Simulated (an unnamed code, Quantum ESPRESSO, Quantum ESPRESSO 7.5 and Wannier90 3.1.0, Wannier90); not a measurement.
# Ballistic channels from Wannier functions: straight Ta chain, spacing 2.23 Å

Wanted: localised orbitals and the quantum conductance of this wire: straight Ta chain, spacing 2.23 Å.

Calculated with Quantum ESPRESSO 7.5 and Wannier90 3.1.0; plane-wave DFT, PBE, GBRV ultrasoft pseudopotentials (cross-check by the unnamed code with PAW datasets).

### 1. Starting point

The cell holds 1 atom: 1 Ta. Cell: a = 8.000 Å, b = 8.000 Å, c = 2.232 Å, α = 90.0°, β = 90.0°, γ = 90.0°. Vacuum lies along a and b. The structure's axis is c.

### 2. Self-consistent run

The input, scf.in:

```
&control
  prefix = 'scf'
  outdir = './out'
  pseudo_dir = './pseudo'
  calculation = 'scf'
  tprnfor = .true.
/
&system
  ibrav = 0
  nat = 1
  ntyp = 1
  ecutwfc = 34
  ecutrho = 170
  occupations = 'smearing'
  smearing = 'mv'
  degauss = 0.005
/
&electrons
  conv_thr = 1e-07
  mixing_beta = 0.4
  electron_maxstep = 120
  mixing_mode = 'local-TF'
/
ATOMIC_SPECIES
  Ta  180.9479  ta_pbe_v1.uspp.F.UPF
CELL_PARAMETERS angstrom
  8.00000000000000 0.00000000000000 0.00000000000000
  0.00000000000000 8.00000000000000 0.00000000000000
  0.00000000000000 0.00000000000000 2.23200000000000
ATOMIC_POSITIONS crystal
  Ta  0.000000000000 0.000000000000 0.000000000000
K_POINTS automatic
  1 1 32 0 0 0
```

Command:

```console
OMP_NUM_THREADS=1 mpirun -n 4 pw.x -nk 2 -in scf.in > scf.out
```

The program printed:

```text
Program PWSCF v.7.5 starts
[citation notice left out]

     Parallel version (MPI & OpenMP), running on       4 processor cores
     Number of MPI processes:                 4
     Threads/MPI process:                     1

     MPI processes distributed on     1 nodes
[...]
Current dimensions of program PWSCF are:
     Max number of different atomic species (ntypx) = 10
     Max number of k-points (npk) =  40000
     Max angular momentum in pseudopotentials (lmaxx) =  4
     Message from routine setup:
     using ibrav=0 with symmetry is DISCOURAGED, use correct ibrav instead

     K-points division:     npool     =       2
     R & G space division:  proc/nbgrp/npool/nimage =       2
     Subspace diagonalization in iterative solution of the eigenvalue problem:
     a serial algorithm will be used

     Parallelization info
     --------------------
     sticks:   dense  smooth     PW     G-vecs:    dense   smooth      PW
     Min        1546    1234    396                18070    12881    2324
     Max        1547    1235    397                18071    12882    2325
     Sum        3093    2469    793                36141    25763    4649

     Using Slab Decomposition

     bravais-lattice index     =            0
     lattice parameter (alat)  =      15.1178  a.u.
     unit-cell volume          =     963.9861 (a.u.)^3
     number of atoms/cell      =            1
     number of atomic types    =            1
     number of electrons       =        13.00
     number of Kohn-Sham states=           11
     kinetic-energy cutoff     =      34.0000  Ry
     charge density cutoff     =     170.0000  Ry
     scf convergence threshold =      1.0E-07
     mixing beta               =       0.4000
     number of iterations used =            8  local-TF  mixing
     Exchange-correlation= SLA  PW   PBE  PBE
                           (   1   4   3   4   0   0   0)

     celldm(1)=  15.117809  celldm(2)=   0.000000  celldm(3)=   0.000000
     celldm(4)=   0.000000  celldm(5)=   0.000000  celldm(6)=   0.000000

     crystal axes: (cart. coord. in units of alat)
               a(1) = (   1.000000   0.000000   0.000000 )
               a(2) = (   0.000000   1.000000   0.000000 )
               a(3) = (   0.000000   0.000000   0.279000 )

     reciprocal axes: (cart. coord. in units 2 pi/alat)
               b(1) = (  1.000000  0.000000  0.000000 )
               b(2) = (  0.000000  1.000000  0.000000 )
               b(3) = (  0.000000  0.000000  3.584229 )

     PseudoPot. # 1 for Ta read from file:
     ./pseudo/ta_pbe_v1.uspp.F.UPF
     Pseudo is Ultrasoft + core correction, Zval = 13.0
     Generated by new atomic code, or converted to UPF format
     Using radial grid of  921 points,  7 beta functions with:
                l(1) =   0
                l(2) =   0
                l(3) =   1
                l(4) =   1
                l(5) =   2
                l(6) =   2
                l(7) =   3
     Q(r) pseudized with  6 coefficients,  rinner =    1.300   1.300   1.300
                                                       1.300   1.300   1.300
                                                       1.300

     atomic species   valence    mass     pseudopotential
     Ta               13.00   180.94790     Ta( 1.00)

     16 Sym. Ops., with inversion, found

   Cartesian axes

     site n.     atom                  positions (alat units)
         1        Ta     tau(   1) = (   0.0000000   0.0000000   0.0000000  )

     number of k points=    17  Marzari-Vanderbilt smearing, width (Ry)=  0.0050
                       cart. coord. in units 2pi/alat
        k(    1) = (   0.0000000   0.0000000   0.0000000), wk =   0.0625000
        k(    2) = (   0.0000000   0.0000000   0.1120072), wk =   0.1250000
        k(    3) = (   0.0000000   0.0000000   0.2240143), wk =   0.1250000
        k(    4) = (   0.0000000   0.0000000   0.3360215), wk =   0.1250000
        k(    5) = (   0.0000000   0.0000000   0.4480287), wk =   0.1250000
        k(    6) = (   0.0000000   0.0000000   0.5600358), wk =   0.1250000
        k(    7) = (   0.0000000   0.0000000   0.6720430), wk =   0.1250000
        k(    8) = (   0.0000000   0.0000000   0.7840502), wk =   0.1250000
        k(    9) = (   0.0000000   0.0000000   0.8960573), wk =   0.1250000
        k(   10) = (   0.0000000   0.0000000   1.0080645), wk =   0.1250000
[...]
k(   17) = (   0.0000000   0.0000000  -1.7921147), wk =   0.0625000

     Dense  grid:    36141 G-vectors     FFT dimensions: (  64,  64,  18)

     Smooth grid:    25763 G-vectors     FFT dimensions: (  60,  60,  15)

     Estimated max dynamical RAM per process >      64.09 MB

     Estimated total dynamical RAM >     247.55 MB

     Check: negative core charge=   -0.000003

     Initial potential from superposition of free atoms

     starting charge      12.9989, renormalised to      13.0000

     negative rho (up, down):  9.810E-02 0.000E+00
     Starting wfcs are   13 randomized atomic wfcs

     total cpu time spent up to now is        0.4 secs

     per-process dynamical memory:    18.8 Mb

     Self-consistent Calculation

     iteration #  1     ecut=    34.00 Ry     beta= 0.40
     Davidson diagonalization with overlap
     ethr =  1.00E-02,  avg # of iterations =  2.3

     negative rho (up, down):  9.845E-02 0.000E+00

     total cpu time spent up to now is        0.7 secs

     total energy              =    -141.50673499 Ry
     estimated scf accuracy    <       0.23329447 Ry

     iteration #  2     ecut=    34.00 Ry     beta= 0.40
[...]
negative rho (up, down):  9.809E-02 0.000E+00

[...]
total energy              =    -141.47422595 Ry
     estimated scf accuracy    <       0.09817754 Ry

     iteration #  3     ecut=    34.00 Ry     beta= 0.40
[...]
negative rho (up, down):  9.693E-02 0.000E+00

[...]
total energy              =    -141.47597936 Ry
     estimated scf accuracy    <       0.01187187 Ry

     iteration #  4     ecut=    34.00 Ry     beta= 0.40
[...]
negative rho (up, down):  9.651E-02 0.000E+00

[...]
total energy              =    -141.47742849 Ry
     estimated scf accuracy    <       0.00453205 Ry

     iteration #  5     ecut=    34.00 Ry     beta= 0.40
[...]
negative rho (up, down):  9.631E-02 0.000E+00

[...]
total energy              =    -141.47716540 Ry
     estimated scf accuracy    <       0.00140132 Ry

     iteration #  6     ecut=    34.00 Ry     beta= 0.40
[...]
negative rho (up, down):  9.661E-02 0.000E+00

[...]
total energy              =    -141.47741892 Ry
     estimated scf accuracy    <       0.00041538 Ry

     iteration #  7     ecut=    34.00 Ry     beta= 0.40
[...]
negative rho (up, down):  9.664E-02 0.000E+00

[...]
total energy              =    -141.47745621 Ry
     estimated scf accuracy    <       0.00002852 Ry

     iteration #  8     ecut=    34.00 Ry     beta= 0.40
[...]
negative rho (up, down):  9.663E-02 0.000E+00

[...]
total energy              =    -141.47747133 Ry
     estimated scf accuracy    <       0.00000276 Ry

     iteration #  9     ecut=    34.00 Ry     beta= 0.40
[...]
negative rho (up, down):  9.663E-02 0.000E+00

[...]
total energy              =    -141.47747138 Ry
     estimated scf accuracy    <       0.00000317 Ry

     iteration # 10     ecut=    34.00 Ry     beta= 0.40
[...]
negative rho (up, down):  9.663E-02 0.000E+00

[...]
total energy              =    -141.47747210 Ry
     estimated scf accuracy    <       0.00000018 Ry

     iteration # 11     ecut=    34.00 Ry     beta= 0.40
[...]
negative rho (up, down):  9.663E-02 0.000E+00

[...]
End of self-consistent calculation

          k = 0.0000 0.0000 0.0000 (  3187 PWs)   bands (ev):

   -69.1953 -35.8099 -35.8099 -32.6633  -5.4082  -3.3632  -1.5662  -1.5321
     0.4853   0.4853   2.4004

          k = 0.0000 0.0000 0.1120 (  3171 PWs)   bands (ev):

   -69.1884 -35.8028 -35.8028 -32.7302  -5.2852  -3.3232  -1.5436  -1.5097
     0.4850   0.4850   2.4295

          k = 0.0000 0.0000 0.2240 (  3211 PWs)   bands (ev):

   -69.1680 -35.7824 -35.7824 -32.9264  -4.9293  -3.1965  -1.4764  -1.4429
     0.4778   0.4778   2.5165

          k = 0.0000 0.0000 0.3360 (  3212 PWs)   bands (ev):

   -69.1348 -35.7487 -35.7487 -33.2361  -4.3880  -2.9533  -1.3650  -1.3324
     0.4434   0.4434   2.6616

          k = 0.0000 0.0000 0.4480 (  3216 PWs)   bands (ev):

   -69.0899 -35.7027 -35.7027 -33.6383  -3.7723  -2.5096  -1.2111  -1.1797
     0.3447   0.3447   2.8646

          k = 0.0000 0.0000 0.5600 (  3228 PWs)   bands (ev):

   -69.0348 -35.6463 -35.6463 -34.1077  -3.2356  -1.7462  -1.0169  -0.9869
     0.1336   0.1337   3.1256

[...]
the Fermi energy is    -1.1940 ev

!    total energy              =    -141.47747208 Ry
     estimated scf accuracy    <       0.00000005 Ry
     smearing contrib. (-TS)   =       0.00004629 Ry
     internal energy E=F+TS    =    -141.47751837 Ry

     The total energy is F=E-TS. E is the sum of the following terms:
     one-electron contribution =    -168.36528942 Ry
     hartree contribution      =      81.06912464 Ry
     xc contribution           =     -42.16739991 Ry
     ewald contribution        =     -12.01395368 Ry

     convergence has been achieved in  11 iterations

     negative rho (up, down):  9.663E-02 0.000E+00

     Forces acting on atoms (cartesian axes, Ry/au):

     atom    1 type  1   force =     0.00000000    0.00000000    0.00000000

     Total force =     0.000000     Total SCF correction =     0.000000

[...]
=------------------------------------------------------------------------------=
   JOB DONE.
=------------------------------------------------------------------------------=
```

The job ended after 4.5 s (4 MPI ranks of Arm Neoverse V2, shared host; peak memory 0.24 GiB).

Read from the output:

- free energy: -1924.8991 eV
- Fermi energy: -1.194 eV

The run needed 11 iterations to bring the estimated error under 1e-07 Ry.

### 3. Full uniform mesh without symmetry

Wannier90 needs the states on a whole uniform mesh, listed point by point, without symmetry.

The input, nscf.in:

```
&control
  prefix = 'nscf'
  outdir = './out'
  pseudo_dir = './pseudo'
  calculation = 'nscf'
/
&system
  ibrav = 0
  nat = 1
  ntyp = 1
  ecutwfc = 34
  ecutrho = 170
  occupations = 'smearing'
  smearing = 'mv'
  degauss = 0.005
  nosym = .true.
  noinv = .true.
  nbnd = 35
/
&electrons
  conv_thr = 1e-08
  mixing_beta = 0.4
  electron_maxstep = 120
  mixing_mode = 'local-TF'
  diago_full_acc = .true.
/
ATOMIC_SPECIES
  Ta  180.9479  ta_pbe_v1.uspp.F.UPF
CELL_PARAMETERS angstrom
  8.00000000000000 0.00000000000000 0.00000000000000
  0.00000000000000 8.00000000000000 0.00000000000000
  0.00000000000000 0.00000000000000 2.23200000000000
ATOMIC_POSITIONS crystal
  Ta  0.000000000000 0.000000000000 0.000000000000
K_POINTS crystal
16
  0.0000000000 0.0000000000 0.0000000000 0.0625
  0.0000000000 0.0000000000 0.0625000000 0.0625
  0.0000000000 0.0000000000 0.1250000000 0.0625
  0.0000000000 0.0000000000 0.1875000000 0.0625
  0.0000000000 0.0000000000 0.2500000000 0.0625
  0.0000000000 0.0000000000 0.3125000000 0.0625
  0.0000000000 0.0000000000 0.3750000000 0.0625
  0.0000000000 0.0000000000 0.4375000000 0.0625
  0.0000000000 0.0000000000 0.5000000000 0.0625
  0.0000000000 0.0000000000 0.5625000000 0.0625
  0.0000000000 0.0000000000 0.6250000000 0.0625
  0.0000000000 0.0000000000 0.6875000000 0.0625
  0.0000000000 0.0000000000 0.7500000000 0.0625
  0.0000000000 0.0000000000 0.8125000000 0.0625
  0.0000000000 0.0000000000 0.8750000000 0.0625
  0.0000000000 0.0000000000 0.9375000000 0.0625
```

Command:

```console
cp -r out/scf.save out/nscf.save
cp out/scf.xml out/nscf.xml
OMP_NUM_THREADS=1 mpirun -n 4 pw.x -nk 1 -in nscf.in > nscf.out
```

The program printed:

```text
[banner, memory and clock lines left out]
Program PWSCF v.7.5 starts
[citation notice left out]

[...]
bravais-lattice index     =            0
     lattice parameter (alat)  =      15.1178  a.u.
     unit-cell volume          =     963.9861 (a.u.)^3
     number of atoms/cell      =            1
     number of atomic types    =            1
     number of electrons       =        13.00
     number of Kohn-Sham states=           35
     kinetic-energy cutoff     =      34.0000  Ry
     charge density cutoff     =     170.0000  Ry
     Exchange-correlation= SLA  PW   PBE  PBE
                           (   1   4   3   4   0   0   0)

[...]
PseudoPot. # 1 for Ta read from file:
     ./pseudo/ta_pbe_v1.uspp.F.UPF
     Pseudo is Ultrasoft + core correction, Zval = 13.0
     Generated by new atomic code, or converted to UPF format
     Using radial grid of  921 points,  7 beta functions with:
                l(1) =   0
                l(2) =   0
                l(3) =   1
                l(4) =   1
                l(5) =   2
                l(6) =   2
                l(7) =   3
     Q(r) pseudized with  6 coefficients,  rinner =    1.300   1.300   1.300
                                                       1.300   1.300   1.300
                                                       1.300

     atomic species   valence    mass     pseudopotential
     Ta               13.00   180.94790     Ta( 1.00)

     No symmetry found

[...]
number of k points=    16  Marzari-Vanderbilt smearing, width (Ry)=  0.0050
[...]
Dense  grid:    36141 G-vectors     FFT dimensions: (  64,  64,  18)

     Smooth grid:    25763 G-vectors     FFT dimensions: (  60,  60,  15)

     Check: negative core charge=   -0.000003

     The potential is recalculated from file :
     ./out/nscf.save/charge-density

     negative rho (up, down):  9.663E-02 0.000E+00
     Starting wfcs are   13 randomized atomic wfcs +   22 random wfcs

     Band Structure Calculation
     Davidson diagonalization with overlap

     ethr =  7.69E-11,  avg # of iterations = 36.4

     End of band structure calculation

          k = 0.0000 0.0000 0.0000 (  3187 PWs)   bands (ev):

   -69.1989 -35.8131 -35.8131 -32.6674  -5.4117  -3.3652  -1.5683  -1.5341
     0.4843   0.4843   2.4004   3.6795   4.9805   4.9805   5.7044   5.8493
     6.8697   6.8697   8.5353   8.5353  10.0872  10.7399  10.9142  10.9142
    12.0556  12.4501  12.4501  12.9555  13.1699  13.2140  17.8900  17.8900
    18.8770  18.8827  18.8827

          k = 0.0000 0.0000 0.2240 (  3211 PWs)   bands (ev):

   -69.1717 -35.7856 -35.7856 -32.9305  -4.9326  -3.1987  -1.4784  -1.4450
     0.4768   0.4768   2.5165   3.7900   4.9679   4.9679   5.8212   5.9535
     6.2636   6.2636   8.9068   8.9068  10.2017  10.8346  11.1497  11.1497
    12.1736  12.6081  12.6081  13.0677  13.2741  13.3008  18.0368  18.0368
    18.9941  19.3356  19.3356

[...]
the Fermi energy is    -1.1943 ev
     (compare with:    -1.1940 eV, computed in scf)

[...]
```

Wall time 5.2 s (4 MPI ranks); peak memory 0.19 GiB.

The program's own clock; routines nest. Time by routine:

```csv
routine,wall time (s),calls
PWSCF,4.73,1
electrons,4.5,1
c_bands,4.5,1
cegterg,4.32,37
h_psi,2.55,635
vloc_psi,2.36,635
fftw,2.18,21052
cdiaghg,0.65,598
init_run,0.11,1
h_psi:calbec,0.1,635
calbec,0.09,635
s_psi,0.08,635
add_vuspsi,0.08,635
newd,0.05,1
```

### 4. Neighbour list from wannier90 -pp, with dis_win_max − E_F = 9.0

A first try, with customary settings: the .win file sets projections and windows, and states in the frozen window are kept exactly.

The input, wan_try.win:

```
num_wann = 9
num_bands = 35
num_iter = 200
num_print_cycles = 20
conv_tol = 1e-8
conv_window = 5
guiding_centres = true
dis_num_iter = 1500
dis_conv_tol = 1e-8
dis_win_min = -12.1940
dis_win_max = 7.8060
dis_froz_max = 0.3060
search_shells = 120
fermi_energy = -1.1940

transport = true
transport_mode = bulk
one_dim_axis = z
dist_cutoff = 17.76
dist_cutoff_mode = one_dim
tran_win_min = -4.0
tran_win_max = 2.0
tran_energy_step = 0.02

bands_plot = true
bands_num_points = 96
begin kpoint_path
G 0.0 0.0 0.0 Z 0.0 0.0 0.5
end kpoint_path

begin projections
Ta:s;p;d
end projections

begin unit_cell_cart
ang
  8.0000000000 0.0000000000 0.0000000000
  0.0000000000 8.0000000000 0.0000000000
  0.0000000000 0.0000000000 2.2320000000
end unit_cell_cart

begin atoms_frac
  Ta 0.0000000000 0.0000000000 0.0000000000
end atoms_frac

mp_grid = 1 1 16
begin kpoints
  0.0 0.0 0.0000000000
  0.0 0.0 0.0625000000
  0.0 0.0 0.1250000000
  0.0 0.0 0.1875000000
  0.0 0.0 0.2500000000
  0.0 0.0 0.3125000000
  0.0 0.0 0.3750000000
  0.0 0.0 0.4375000000
  0.0 0.0 0.5000000000
  0.0 0.0 0.5625000000
  0.0 0.0 0.6250000000
  0.0 0.0 0.6875000000
  0.0 0.0 0.7500000000
  0.0 0.0 0.8125000000
  0.0 0.0 0.8750000000
  0.0 0.0 0.9375000000
end kpoints
```

Command:

```console
OMP_NUM_THREADS=1 wannier90.x -pp wan_try > wan_try.pp.log
```

### 5. Overlaps and projections

The follow-up step for that run.

The input, wan_try.p2w.in:

```
&inputpp
  prefix = 'nscf'
  outdir = './out'
  seedname = 'wan_try'
  write_mmn = .true.
  write_amn = .true.
  write_unk = .false.
/
```

Command:

```console
OMP_NUM_THREADS=1 mpirun -n 4 pw2wannier90.x -in wan_try.p2w.in > wan_try.p2w.out
```

Elapsed: 2.6 s, on 4 MPI ranks; peak memory 0.18 GiB; 10 s of CPU time.

[end of part 1 of 6]

[Logs are printed without paths, hosts, clocks, repeated set-up lines and the standing remarks that a program may print on its own settings, such as how far it seeks lower states.]

[Hosts, paths, dates, database ids (printed as entryN), source tags and the programs' standing remarks are cut or masked in the printed files.]

[Maps of the electrostatic potential energy from the unnamed code leave out the sawtooth potential of an applied field or a dipole correction, so their vacuum need not be flat; planar profiles and work functions include it.]
